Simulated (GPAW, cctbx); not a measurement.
## CaHg2: deformation density and structure factors from DFT

Aim: compute the bonding part of the density of CaHg2, find which reflections carry it, and see how it biases an ordinary refinement.

The structure was built from the AlB2 structure type, with a starting volume within about 10 % of a database entry's, and then relaxed; it need not be the stable form. All numbers below are calculated.

## Step 1: Relax the structure

The density hangs on the geometry, so cell and atoms are relaxed first, with the symmetry held. The cutoff is set higher than for the density because stress converges slowly with plane waves.

Settings: GPAW 26.7.0, PBE, 570 eV, 5×5×4 k-points (along the axes of the calculation cell), Fermi–Dirac width 0.1 eV, BFGS to 0.03 eV/Å.

```text
cell
1.0
     4.448231994    0.000000000    0.000000000
    -2.224115997    3.852281909    0.000000000
     0.000000000    0.000000000    4.824643231
Ca Hg
1 2
Direct
0.000000000 0.000000000 0.000000000
0.333333333 0.666666667 0.500000000
0.666666667 0.333333333 0.500000000
```

```console
$ OMP_NUM_THREADS=1 gpaw python run.py > gpaw.log
```

```text
BFGS:    0       -4.129278        2.758735
BFGS:    1       -4.335306        2.241565
BFGS:    2       -4.802866        0.920782
BFGS:    3       -4.892132        0.918584
...
BFGS:   11       -5.310668        0.289384
BFGS:   12       -5.322407        0.082852
BFGS:   13       -5.323555        0.006656
cell  5.0463 5.0463 3.5116  90.00 90.00 120.00
volume 77.443 A^3, largest force 0.000 eV/A, largest stress 0.04 GPa
```

The cell moved far, while the k-mesh and basis were chosen for the start, so the final shape may be somewhat biased.

After 13 steps the volume has changed by -6.3 % and the energy by -1.194 eV; the largest stress left is 0.04 GPa. It took 7 min on 1 core of Intel(R) Xeon(R) Processor @ 2.80GHz (Skylake/Cascade Lake) (shared host), peak memory 0.31 GiB.

Relaxed structure: P6/mmm (no. 191), a = 5.0463 Å, b = 5.0463 Å, c = 3.5116 Å, α = 90.00°, β = 90.00°, γ = 120.00°.

| atom | mult. | x | y | z |
| --- | --- | --- | --- | --- |
| Hg1 | 2 | 1/3 | 2/3 | 1/2 |
| Ca1 | 1 | 0 | 0 | 0 |

## Step 2: The all-electron density

X-rays see the whole electron density, so the PAW density is rebuilt with its core regions. Subtracting spherical free atoms from the same code cancels the cores and leaves the deformation density Δρ, the part due to bonding.

Settings: PBE, 450 eV, 7×5×5 k-points (along the axes of the calculation cell), Fermi–Dirac width 0.1 eV; primitive cell of 3 atoms.

```console
$ OMP_NUM_THREADS=1 gpaw python run.py > gpaw.log
```

```text
|iter:   1|       0s |   -5.357288 | +0.08 |       |
|iter:   2|       2s |   -5.476152 | -0.93 | -1.43 |
|iter:   3|       4s |   -6.104622 | -1.14 | -1.47 |
...
|iter:   9|      14s |   -5.203177c| -5.93 | -4.17c|
|iter:  10|      16s |   -5.203179c| -6.61 | -4.81c|
|iter:  11|      17s |   -5.203179c| -7.54c| -5.47c|
```

```text
grid (36, 50, 50)  electrons 180.000  moved by bonding 0.553 e
deformation density beyond 0.5 A of the nuclei: max 0.063, min -0.055 e/A^3
atom        x       y       z   Voronoi charge  moment
Hg1    0.5000  0.3333  0.6667      0.007       0.00
Hg2    0.5000  0.6667  0.3333      0.007       0.00
Ca3    0.0000  0.0000  0.0000     -0.014       0.00
mean inner potential of superposed free atoms 19.143 V
total magnetic moment 0.000 muB
```

Deformation density in a plane through the shortest contact of the Hg atom at the origin, in 0.01 e/Å³ (clipped at ±99); x from -1.6 to 4.5 Å, y from 2.4 down to -2.4 Å:

```text
  .   .  -5  -1   2   1  -1  -2  -2  -1   1   2  -1  -5   .   .
 -5  -2  -5   0   3   2   0  -1  -1   0   2   3   0  -5  -1  -5
 -4  -4  -1   3   3   2   1   1   1   1   2   3   3  -1  -4  -4
  2   3   3   2   0   1   2   2   2   2   2   0   2   3   3   2
  3   3  -1  -5  -4  -3   0   3   3   0  -3  -4  -5  -1   3   3
  2   1  -4  -1   .  -5  -4   2   2  -4  -5   .  -1  -4   1   2
  2   0  -3   .   .   .  -5   2   2  -5   .   .   .  -3   0   2
  2   1  -4  -1   .  -5  -4   2   2  -4  -5   .  -1  -4   1   2
  3   3  -1  -5  -4  -3   0   3   3   0  -3  -4  -5  -1   3   3
  2   3   3   2   0   2   2   2   2   2   1   0   2   3   3   2
 -4  -4  -1   3   3   2   1   1   1   1   2   3   3  -1  -4  -4
 -5  -1  -5   0   3   2   0  -1  -1   0   2   3   0  -5  -2  -5
  .   .  -5  -1   2   1  -1  -2  -2  -1   1   2  -1  -5   .   .
```

Atoms in or within 0.15 Å of the plane: Hg (0.0, 0.0), Hg (2.9, 0.0) Å. Dots mark points within about 0.45 Å of a nucleus; large values next to them are atomic features.

Hardly any net charge crosses the Voronoi midplanes, which need not mean no transfer: free-atom tails already reach into the neighbours' cells. Along the shortest contact from the Hg atom at the map's origin, Hg–Hg at 2.91 Å, Δρ is +0.03 e/Å³ at the midpoint: little piles up between the atoms, as is usual in a metallic crystal, which this run finds. Point values carry grid noise of about 0.01 e/Å³. The run needed 11 iterations, 25 s.

## Step 3: From the density to structure factors

The Fourier components of Δρ, added to those of the free atoms, give the static X-ray structure factors; the Mott–Bethe relation turns them into the Fourier components V of the potential that fast electrons feel.

```text
static structure factors of the conventional cell: F in electrons, V (Mott-Bethe) in volts
   h  k  l      d  |F| table  |F| free   |F| DFT   change   |V| free  |V| DFT  change %
   1  0  0  4.3702    58.172    58.097    57.950   -0.148     2.151    2.318      7.8
   0  0  1  3.5116   129.684   129.625   129.513   -0.112     7.572    7.654      1.1
   1  0  1  2.7374    84.273    84.268    84.205   -0.062     6.977    7.005      0.4
   1  1  0  2.5231   150.757   150.734   150.470   -0.264    11.027   11.127      0.9
   2  0  0  2.1851    52.174    52.145    52.028   -0.117     2.220    2.253      1.5
   1  1  1  2.0491   115.846   115.762   115.540   -0.221     6.023    6.078      0.9
   2  0  1  1.8553    74.954    74.896    74.949    0.053     5.114    5.103     -0.2
   0  0  2  1.7558   134.747   134.607   134.581   -0.026     8.282    8.287      0.1
   2  1  0  1.6518    48.359    48.268    48.265   -0.003     1.895    1.895      0.0
   1  0  2  1.6292    48.151    48.058    48.060    0.002     1.876    1.876     -0.0
   2  1  1  1.4947    68.633    68.562    68.596    0.034     4.157    4.153     -0.1
   3  0  0  1.4567   124.943   124.794   124.880    0.086     6.934    6.923     -0.2
   1  1  2  1.4412   124.353   124.207   124.241    0.034     6.859    6.855     -0.1
   2  0  2  1.3687    45.316    45.232    45.256    0.024     1.637    1.635     -0.2
```

The largest X-ray change is -0.26 e on 110, 0.2 % of |F|. For electrons V goes as (Z − F)/g², so a change of F counts against Z − F, which is small at low angle and wherever the atoms' terms cancel: |V| of 100 moves by +7.8 % (2.15 to 2.32 V) against -0.3 % in |F|. The last three rows still change by up to 0.09 e; the table stops while the angles are still low. The tabulated Hartree–Fock atoms differ from the free DFT atoms by up to 0.15 e, so the choice of reference atom matters too.

## Step 4: Convergence

Cutoff and k-mesh: one is changed at a time, to find what the result needs.

| run | ΔF 110 (e) | ΔF 111 (e) | ΔF 100 (e) | q(Ca) (e) | moved (e) | time |
| --- | --- | --- | --- | --- | --- | --- |
| 450 eV 7×5×5 | -0.264 | -0.221 | -0.148 | -0.014 | 0.553 | 25 s |
| 250 eV 7×5×5 | -0.296 | -0.255 | -0.138 | -0.003 | 0.540 | 15 s |
| 350 eV 7×5×5 | -0.269 | -0.229 | -0.146 | -0.013 | 0.529 | 23 s |
| 750 eV 7×5×5 | -0.265 | -0.221 | -0.145 | -0.016 | 0.604 | 53 s |
| 450 eV 2×2×2 | -0.271 | -0.242 | -0.104 | +0.011 | 0.642 | 15 s |
| 450 eV 4×3×3 | -0.286 | -0.233 | -0.141 | -0.012 | 0.584 | 25 s |

Within 0.01 e of the base on all three: 350 eV 7×5×5 and 750 eV 7×5×5. The largest error, 0.044 e, comes with 450 eV 2×2×2. The moved charge is off by up to 16 % among these runs. Times are from shared hosts.

## Step 5: Refining ordinary atoms against data with bonding

Routine crystallography fits spherical atoms. To see the bias, intensities are simulated from tabulated atoms plus the DFT change ΔF, so that bonding alone can misfit (3542 reflections of the full sphere, merged to the counts below, to 0.45 Å, 1 % proportional noise plus counting noise, assumed isotropic U as listed, Δρ smeared by the mean U) and refined with cctbx over different ranges.

```csv
range,data,R1,GooF,U Hg1 (true 0.007),U Ca1 (true 0.0117),largest shift (Å),"Δρ max, min (e/Å³)"
all data,215,0.0021,0.90,0.0070,0.0117,0.0000,"0.28, -0.58"
"low resolution, d > 0.84",44,0.0017,0.94,0.0071,0.0120,0.0000,"0.24, -0.25"
"high order, d < 0.75",157,0.0024,0.89,0.0070,0.0117,0.0000,"0.23, -0.41"
"occupancies free, d > 0.7",69,0.0017,0.91,0.0070,0.0119,0.0000,"0.17, -0.25"
```

With all data GooF is 0.90, so at this noise the bonding hardly shows; the top residual peak, near noise level, lies 0.63 Å from Hg and 2.66 Å from Hg. No U is off by more than 3 s.u. at low resolution. Symmetry fixes every coordinate, so the shifts are zero by construction. With Hg1 held at 1 and the scale free, the other occupancies refine to Ca1 1.002(0.004), within three s.u. of full.

## Step 6: Answer

Bonding moves 0.55 e in the primitive cell of CaHg2 and changes the structure factors of the conventional cell in the table above by at most 0.26 e (110, 0.2 %), and among reflections above 2 % of the strongest by up to 0.3 % (100). The shortest bond, Hg–Hg, has Δρ = +0.03 e/Å³ at its midpoint, with no localised bond charge. Within 0.01 e of the base on all three: 350 eV 7×5×5 and 750 eV 7×5×5. The largest error, 0.044 e, comes with 450 eV 2×2×2. The moved charge is off by up to 16 % among these runs. With all data GooF is 0.90, so at this noise the bonding hardly shows. Limits: static density, frozen cores, no spin–orbit coupling.

[Outputs are excerpts: Python notices, other lines and further rows are left out; steps that failed or that the build refused (PBEsol, TPSS) are not shown.]

[Logs are printed without paths, hosts, clocks, repeated set-up lines and the standing remarks that a program may print on its own settings, such as how far it seeks lower states.]
